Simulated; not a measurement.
# armchair GaN nanoribbon (N = 3, H edges): bands under strain, part 2 of 3

Aim: is the armchair GaN nanoribbon (N = 3, H edges) a metal or a semiconductor?

DFT PBE, plane waves, PAW; relaxation of a wire's period (the session's first sound run).

So far, band gap (eV): step 3 (bands of the perfect wire) 3.64.

## 4. At a strained period, period over the relaxed period 0.96, k-mesh 1×1×12

This step: DFT PBE, plane waves, PAW; relaxation at a fixed period.

The period is set to 0.96 times the relaxed one and the atoms relax within it: strain changes bond lengths and angles, which shifts the bands against each other. Against the first PBE run of this kind, the mesh along the wire has 12 points against 15.

The cell differs from the one that the last finished run ended in (c 5.595 → 5.371 Å).

Contents of input.yaml:

```yaml
crystal:
  lattice:
    - [12.854, 0.0, 0.0]
    - [0.0, 7.0, 0.0]
    - [0.0, 0.0, 5.371018501]
  atoms:
    - { symbol: Ga, position: [0.373814933, 0.5, 0.001167779] }
    - { symbol: Ga, position: [0.626210875, 0.5, 0.001167779] }
    - { symbol: "N", position: [0.380439391, 0.5, 0.328565232] }
    - { symbol: "N", position: [0.619586417, 0.5, 0.328565232] }
    - { symbol: H, position: [0.31149599, 0.5, 0.418013336] }
    - { symbol: H, position: [0.688529817, 0.5, 0.418013336] }
    - { symbol: Ga, position: [0.500012904, 0.5, 0.509827409] }
    - { symbol: "N", position: [0.500012904, 0.5, 0.840742552] }
    - { symbol: H, position: [0.268377721, 0.5, 0.864356058] }
    - { symbol: H, position: [0.731648087, 0.5, 0.864356058] }
kpoints:
  mp_grid: { grid: [1, 1, 12] }
  band_path: { path: ["Γ", Z], npoints: 90 }
scf:
  occupations: { method: fermi_dirac, width: 0.05 }
hamiltonian:
  xc: pbe
relax:
  max_steps: 40
  f_tol: 0.02
output:
  stress: true
```

On the command line:

```console
$ dft run input.yaml --threads 4 --pin off --max-ram 16384MiB --backend cpu --events-out ev --progress --plain --runs-dir out
```

Numbers of over 12 decimals in the logs are rounded to 6 here.

The log of the run:

```text
Warning: output.stress: scf.convergence.dr2_threshold = 1e-7 eV (the SCF's general default) is looser than the 1e-9 eV advised for a printed stress (1e-10 eV for each atom of the cell: 10). What an SCF threshold leaves in a stress goes as its square root, and in the free energy as the threshold itself, and one threshold admits the most on a small cell: [figures from the program's tests cut] Every solve of this run an [...]
[...]
Crystal: 10 atoms, lattice volume = 483.274 Å³
Basis set: ecut = 420 eV, 9425 PW (Γ), exchange–correlation on 180×96×72 points (8 copies of the dense FFT grid, shifted against one another)
Bands: 39, of which v1, the nominal top of the filled ones, is band 29 counted from 1 (28 counted from 0)
Symmetry: 4 space group operations
[...]
k-points: 7 of 12 (time reversal used)
[...]
SCF iter   1: F=—  HF=-12564.709062 eV  |F-HF|=—  |Δ(HF+E_count)|=         —  Δρ=1.75e-3  dr2=1.14e-2  ethr=1.77e-3  ⟨swp⟩=8.4  Hψ=1425  notcnv=0  defer=4
[...]
SCF iter   6: F=-12564.722205 eV  HF=-12564.722206 eV  |F-HF|=1.38e-7  |Δ(HF+E_count)|=   3.55e-6  Δρ=1.39e-5  dr2=1.05e-6  ethr=1.57e-8  ⟨swp⟩=2.9  Hψ=1009  notcnv=0
SCF 1 converged in 6 iterations: F = -12564.722205 eV  dr2 = 1.05e-6
[...]
relax step   1: F+E_penalty+E_count = -12564.72220545 eV  Δ(F+E_penalty+E_count) = +0.000e0 eV  max|allowed force component| = 1.299e0 eV/Å  Δτ_max = 0.0000 Å  (6 SCF iters, dr2 threshold 1.00e-5 eV, accepted)
[...]
SCF iter   5: F=-12564.840038 eV  HF=-12564.840063 eV  |F-HF|=2.48e-5  |Δ(HF+E_count)|=   1.66e-5  Δρ=7.21e-5  dr2=2.80e-5  ethr=1.25e-7  ⟨swp⟩=5.0  Hψ=920  notcnv=0
SCF 2 converged in 5 iterations: F = -12564.840038 eV  dr2 = 2.80e-5
relax step   2: F+E_penalty+E_count = -12564.84003811 eV  Δ(F+E_penalty+E_count) = -1.178e-1 eV  max|allowed force component| = 6.500e-1 eV/Å  Δτ_max = 0.0570 Å  (5 SCF iters, dr2 threshold 1.00e-4 eV, accepted)
SCF iter   1: F=—  HF=-12564.892559 eV  |F-HF|=—  |Δ(HF+E_count)|=         —  Δρ=3.41e-3  dr2=3.63e-2  ethr=7.35e-4  ⟨swp⟩=4.0  Hψ=759  notcnv=0  defer=23
[...]
SCF iter   5: F=-12564.883977 eV  HF=-12564.883998 eV  |F-HF|=2.06e-5  |Δ(HF+E_count)|=   1.75e-5  Δρ=6.42e-5  dr2=2.11e-5  ethr=4.55e-8  ⟨swp⟩=5.0  Hψ=965  notcnv=0
SCF 3 converged in 5 iterations: F = -12564.883977 eV  dr2 = 2.11e-5
relax step   3: F+E_penalty+E_count = -12564.88397714 eV  Δ(F+E_penalty+E_count) = -4.394e-2 eV  max|allowed force component| = 1.194e-1 eV/Å  Δτ_max = 0.0503 Å  (5 SCF iters, dr2 threshold 2.64e-5 eV, accepted)
[...]
relax step   4: F+E_penalty+E_count = -12564.88494640 eV  Δ(F+E_penalty+E_count) = -9.693e-4 eV  max|allowed force component| = 1.192e-1 eV/Å  Δτ_max = 0.0148 Å  (5 SCF iters, dr2 threshold 8.92e-7 eV, accepted)
[...]
relax step   5: F+E_penalty+E_count = -12564.88558938 eV  Δ(F+E_penalty+E_count) = -6.430e-4 eV  max|allowed force component| = 2.273e-2 eV/Å  Δτ_max = 0.0070 Å  (5 SCF iters, dr2 threshold 8.88e-7 eV, accepted)
SCF iter   1: F=—  HF=-12564.885668 eV  |F-HF|=—  |Δ(HF+E_count)|=         —  Δρ=1.06e-4  dr2=6.00e-5  ethr=5.54e-7  ⟨swp⟩=2.0  Hψ=588  notcnv=0  defer=23
[...]
SCF iter   5: F=-12564.885626 eV  HF=-12564.885626 eV  |F-HF|=1.09e-8  |Δ(HF+E_count)|=   7.77e-9  Δρ=2.16e-6  dr2=1.67e-8  ethr=1.72e-10  ⟨swp⟩=5.0  Hψ=872  notcnv=0
SCF 6 converged in 5 iterations: F = -12564.885626 eV  dr2 = 1.67e-8
relax step   6: F+E_penalty+E_count = -12564.88562588 eV  Δ(F+E_penalty+E_count) = -3.650e-5 eV  max|allowed force component| = 5.133e-3 eV/Å  Δτ_max = 0.0013 Å  (5 SCF iters, accepted)
[...]
the band table was solved once a step of the walk had ended and its energy, with any forces and stress, was formed, with the checks that follow a solve (1475 applications of the Hamiltonian). They found nothing against the state; the energy, forces and stress were not computed again (output.eigenvalues in the input reference)
[...]
SCF converged after 5 iterations
Free energy (F): -12564.885626 eV
[...]
Internal energy: -12564.885626 eV  (E = F + TS)
E sigma→0 (E₀):  -12564.885626 eV
Fermi energy:    -1.323347 eV
[...]
--- Forces (eV/Å), atoms counted from 1 ---
  atom   1  Ga    -0.00022444     0.00000000    -0.00063123
  atom   2  Ga     0.00022444    -0.00000000    -0.00063123
  atom   3  N     -0.00362743     0.00000000    -0.00125964
  atom   4  N      0.00362743    -0.00000000    -0.00125964
  atom   5  H     -0.00138103     0.00000000     0.00059567
  atom   6  H      0.00138103    -0.00000000     0.00059567
  atom   7  Ga    -0.00000000     0.00000000     0.00513456
  atom   8  N     -0.00000000    -0.00000000    -0.00421150
  atom   9  H      0.00039468    -0.00000000     0.00084227
  atom  10  H     -0.00039468     0.00000000     0.00084227
  max |Σ_I F_I| component: 1.72e-5 eV/Å
--- Stress (GPa, compression-positive) ---
        0.008418      -0.000000      -0.000000
       -0.000000       0.136763      -0.000000
       -0.000000      -0.000000       1.367670
  P = ⅓ Tr σ = 0.5043 GPa (5.043 kbar)
--- Band table (eV; the first three rows and the last of 7) ---
  k-point 0: bands = [... 25 lower, -4.3924, -4.2816, -3.6521, -3.1419, 0.5283, 1.3629, 1.3942, 1.5604, ... 6 higher]
  k-point 1: bands = [... 25 lower, -4.4207, -4.2821, -3.6457, -3.1856, 0.5368, 1.3670, 1.3934, 1.5696, ... 6 higher]
  k-point 2: bands = [... 25 lower, -4.4985, -4.3074, -3.6279, -3.3106, 0.5714, 1.2932, 1.4795, 1.5982, ... 6 higher]
  k-point 6: bands = [... 25 lower, -4.8280, -4.2880, -4.1889, -3.5519, 0.9989, 1.1884, 1.5478, 1.6294, ... 6 higher]
--- Relaxed structure (6 steps of the walk, 6 accepted, 0 SCFs on fresh bases) ---
  F+E_penalty+E_count = -12564.88562588 eV   max|allowed force component| = 5.133e-3 eV/Å
  atoms:
    - { symbol: Ga, position: [0.370498, 0.500000, -0.004378] }
    - { symbol: Ga, position: [0.629528, 0.500000, -0.004378] }
    - { symbol: N, position: [0.376736, 0.500000, 0.333972] }
    - { symbol: N, position: [0.623289, 0.500000, 0.333972] }
    - { symbol: H, position: [0.310147, 0.500000, 0.436228] }
    - { symbol: H, position: [0.689879, 0.500000, 0.436228] }
    - { symbol: Ga, position: [0.5000129039, 0.500000, 0.505251] }
    - { symbol: N, position: [0.5000129039, 0.500000, 0.846922] }
    - { symbol: H, position: [0.267214, 0.500000, 0.845479] }
    - { symbol: H, position: [0.732812, 0.500000, 0.845479] }
```

The job ended after 57 s (4 threads of Arm Neoverse N1, shared host; peak memory 1.3 GiB; 3.7 min of CPU time).

The steps of the relaxation:

```
step  energy less that of the first step (eV)  largest force component (eV/Å)
   1                                   0.0000                          1.2986
   2                                  -0.1178                          0.6500
   3                                  -0.1618                          0.1194
   4                                  -0.1627                          0.1192
   5                                  -0.1634                          0.0227
   6                                  -0.1634                          0.0051
```

The run keeps the 4 symmetry operations that it works with, so distortions that break them were not tested.

The atoms that moved most (Å):

```
atom      dx     dy      dz  length
  H9  -0.015  0.000  -0.101   0.102
 H10   0.015  0.000  -0.101   0.102
  H6   0.017  0.000   0.098   0.099
  H5  -0.017  0.000   0.098   0.099
  N3  -0.048  0.000   0.029   0.056
  N4   0.048  0.000   0.029   0.056
 Ga1  -0.043  0.000  -0.030   0.052
 Ga2   0.043  0.000  -0.030   0.052
```

The relaxed structure:

```xyz
10
Lattice="12.8540 0.0000 0.0000 0.0000 7.0000 0.0000 0.0000 0.0000 5.3710" Properties=species:S:1:pos:R:3
Ga    4.7624    3.5000   -0.0235
Ga    8.0920    3.5000   -0.0235
N     4.8426    3.5000    1.7938
N     8.0118    3.5000    1.7938
H     3.9866    3.5000    2.3430
H     8.8677    3.5000    2.3430
Ga    6.4272    3.5000    2.7137
N     6.4272    3.5000    4.5488
H     3.4348    3.5000    4.5411
H     9.4196    3.5000    4.5411
```

Numbers from this step:

| Item | Value |
| --- | --- |
| band gap | 3.670 eV |

Electronic bands along the path, in eV, zero at the Fermi level:

```
  point  band 26  band 27  band 28  band 29  band 30  band 31  band 32  band 33
      Γ    -3.07    -2.96    -2.33    -1.82     1.85     2.69     2.72     2.88
halfway    -3.28    -3.08    -2.28    -2.18     1.98     2.52     2.92     2.97
      Z    -3.50    -2.96    -2.87    -2.23     2.32     2.51     2.87     2.95
```

The gap is 3.67 eV, against 3.64 eV under PBE at the relaxed period.

## 5. Strain along the wire, period over the relaxed period 0.98, k-mesh 1×1×11

The period is set to 0.98 times the relaxed one and the atoms relax within it: strain changes bond lengths and angles, which shifts the bands against each other. Against the first PBE run of this kind, the mesh along the wire has 11 points against 15.

The cell differs from the one that the last finished run ended in (c 5.371 → 5.483 Å).

Edit input.yaml of step 4 so:

```diff
@@ -4,3 +4,3 @@
     - [0.0, 7.0, 0.0]
-    - [0.0, 0.0, 5.371018501]
+    - [0.0, 0.0, 5.4829147197]
   atoms:
@@ -17,3 +17,3 @@
 kpoints:
-  mp_grid: { grid: [1, 1, 12] }
+  mp_grid: { grid: [1, 1, 11] }
   band_path: { path: ["Γ", Z], npoints: 90 }
```

The log of the run:

```text
[...]
Crystal: 10 atoms, lattice volume = 493.342 Å³
Basis set: ecut = 420 eV, 9635 PW (Γ), exchange–correlation on 180×96×80 points (8 copies of the dense FFT grid, shifted against one another)
Bands: 39, of which v1, the nominal top of the filled ones, is band 29 counted from 1 (28 counted from 0)
Symmetry: 4 space group operations
[...]
- { symbol: N, position: [0.378559, 0.5, 0.331253] }
    - { symbol: N, position: [0.621467, 0.5, 0.331253] }
    - { symbol: H, position: [0.310778, 0.5, 0.427131] }
    - { symbol: H, position: [0.689248, 0.5, 0.427131] }
    - { symbol: Ga, position: [0.5000129039, 0.5, 0.507722] }
    - { symbol: N, position: [0.5000129039, 0.5, 0.843722] }
    - { symbol: H, position: [0.267907, 0.5, 0.854734] }
    - { symbol: H, position: [0.732118, 0.5, 0.854734] }
[key lines of the parts left out:]
SCF converged after 5 iterations
Free energy (F): -12564.949524 eV
Fermi energy:    -1.415122 eV
P = ⅓ Tr σ = 0.2725 GPa (2.725 kbar)
```

Wall time 52 s (4 threads); peak memory 1.3 GiB.

The steps of the relaxation:

```
step  energy less that of the first step (eV)  largest force component (eV/Å)
   1                                   0.0000                          0.5673
   2                                  -0.0276                          0.2865
   3                                  -0.0375                          0.0471
   4                                  -0.0377                          0.0425
   5                                  -0.0378                          0.0046
```

The run keeps the 4 symmetry operations that it works with, so distortions that break them were not tested.

The atoms that moved most (Å):

```
atom      dx     dy      dz  length
  H9  -0.006  0.000  -0.053   0.053
 H10   0.006  0.000  -0.053   0.053
  H6   0.009  0.000   0.050   0.051
  H5  -0.009  0.000   0.050   0.051
  N3  -0.024  0.000   0.015   0.028
  N4   0.024  0.000   0.015   0.028
 Ga1  -0.021  0.000  -0.014   0.026
 Ga2   0.021  0.000  -0.014   0.026
```

Final coordinates:

```xyz
10
Lattice="12.8540 0.0000 0.0000 0.0000 7.0000 0.0000 0.0000 0.0000 5.4829" Properties=species:S:1:pos:R:3
Ga    4.7839    3.5000   -0.0080
Ga    8.0704    3.5000   -0.0080
N     4.8660    3.5000    1.8162
N     7.9883    3.5000    1.8162
H     3.9947    3.5000    2.3419
H     8.8596    3.5000    2.3419
Ga    6.4272    3.5000    2.7838
N     6.4272    3.5000    4.6261
H     3.4437    3.5000    4.6864
H     9.4106    3.5000    4.6864
```

The gap is 3.66 eV, against 3.64 eV under PBE at the relaxed period.

## 6. At a strained period, period over the relaxed period 1.02, k-mesh 1×1×11

The period is set to 1.02 times the relaxed one and the atoms relax within it: strain changes bond lengths and angles, which shifts the bands against each other. Against the first PBE run of this kind, the mesh along the wire has 11 points against 15.

The cell differs from the one that the last finished run ended in (c 5.483 → 5.707 Å).

Edit input.yaml of step 5 so:

```diff
@@ -4,3 +4,3 @@
     - [0.0, 7.0, 0.0]
-    - [0.0, 0.0, 5.4829147197]
+    - [0.0, 0.0, 5.7067071573]
   atoms:
```

The log of the run:

```text
[...]
Crystal: 10 atoms, lattice volume = 513.478 Å³
Basis set: ecut = 420 eV, 10043 PW (Γ), exchange–correlation on 180×96×80 points (8 copies of the dense FFT grid, shifted against one another)
Bands: 39, of which v1, the nominal top of the filled ones, is band 29 counted from 1 (28 counted from 0)
Symmetry: 4 space group operations
[...]
- { symbol: N, position: [0.382278, 0.5, 0.325694] }
    - { symbol: N, position: [0.617747, 0.5, 0.325694] }
    - { symbol: H, position: [0.312319, 0.5, 0.409510] }
    - { symbol: H, position: [0.687706, 0.5, 0.409510] }
    - { symbol: Ga, position: [0.5000129039, 0.5, 0.511224] }
    - { symbol: N, position: [0.5000129039, 0.5, 0.837646] }
    - { symbol: H, position: [0.268714, 0.5, 0.874326] }
    - { symbol: H, position: [0.731311, 0.5, 0.874326] }
[key lines of the parts left out:]
SCF converged after 5 iterations
Free energy (F): -12564.950446 eV
Fermi energy:    -1.606974 eV
P = ⅓ Tr σ = -0.1709 GPa (-1.709 kbar)
```

Run time: 49 s. Hardware: 4 threads; peak memory 1.4 GiB.

Relaxation path:

```
step  energy less that of the first step (eV)  largest force component (eV/Å)
   1                                   0.0000                          0.4401
   2                                  -0.0242                          0.2267
   3                                  -0.0319                          0.0268
   4                                  -0.0319                          0.0087
```

The run keeps the 4 symmetry operations that it works with, so distortions that break them were not tested.

The atoms that moved most (Å):

```
atom      dx     dy      dz  length
 H10  -0.004  0.000   0.057   0.057
  H9   0.004  0.000   0.057   0.057
  H5   0.011  0.000  -0.049   0.050
  H6  -0.011  0.000  -0.049   0.050
  N4  -0.024  0.000  -0.016   0.029
  N3   0.024  0.000  -0.016   0.029
 Ga2  -0.022  0.000   0.013   0.025
 Ga1   0.022  0.000   0.013   0.025
```

Final coordinates:

```cif
data_structure
_symmetry_space_group_name_H-M 'P 1'
_symmetry_Int_Tables_number 1
_cell_length_a 12.8540
_cell_length_b 7.0000
_cell_length_c 5.7067
_cell_angle_alpha 90.000
_cell_angle_beta 90.000
_cell_angle_gamma 90.000
_cell_volume 513.48
loop_
_atom_site_label
_atom_site_type_symbol
_atom_site_fract_x
_atom_site_fract_y
_atom_site_fract_z
_atom_site_occupancy
Ga1 Ga 0.37550 0.50000 0.00342 1
Ga2 Ga 0.62453 0.50000 0.00342 1
N3 N 0.38228 0.50000 0.32569 1
N4 N 0.61775 0.50000 0.32569 1
H5 H 0.31232 0.50000 0.40951 1
H6 H 0.68771 0.50000 0.40951 1
Ga7 Ga 0.50001 0.50000 0.51122 1
N8 N 0.50001 0.50000 0.83765 1
H9 H 0.26871 0.50000 0.87433 1
H10 H 0.73131 0.50000 0.87433 1
```

Electronic bands along the path, in eV, zero at the Fermi level:

```
  point  band 26  band 27  band 28  band 29  band 30  band 31  band 32  band 33
      Γ    -3.02    -2.82    -2.09    -1.78     1.81     2.81     2.83     2.91
halfway    -3.28    -2.98    -2.12    -2.06     1.98     2.69     2.99     3.10
      Z    -3.24    -2.84    -2.73    -2.03     2.55     2.56     2.87     2.93
```

The gap is 3.59 eV, against 3.64 eV under PBE at the relaxed period.

[end of part 2 of 3]

[Logs are printed without paths, hosts, clocks, repeated set-up lines and the standing remarks that a program may print on its own settings, such as how far it seeks lower states.]

[Hosts, paths, dates, database ids (printed as entryN), source tags and the programs' standing remarks are cut or masked in the printed files.]
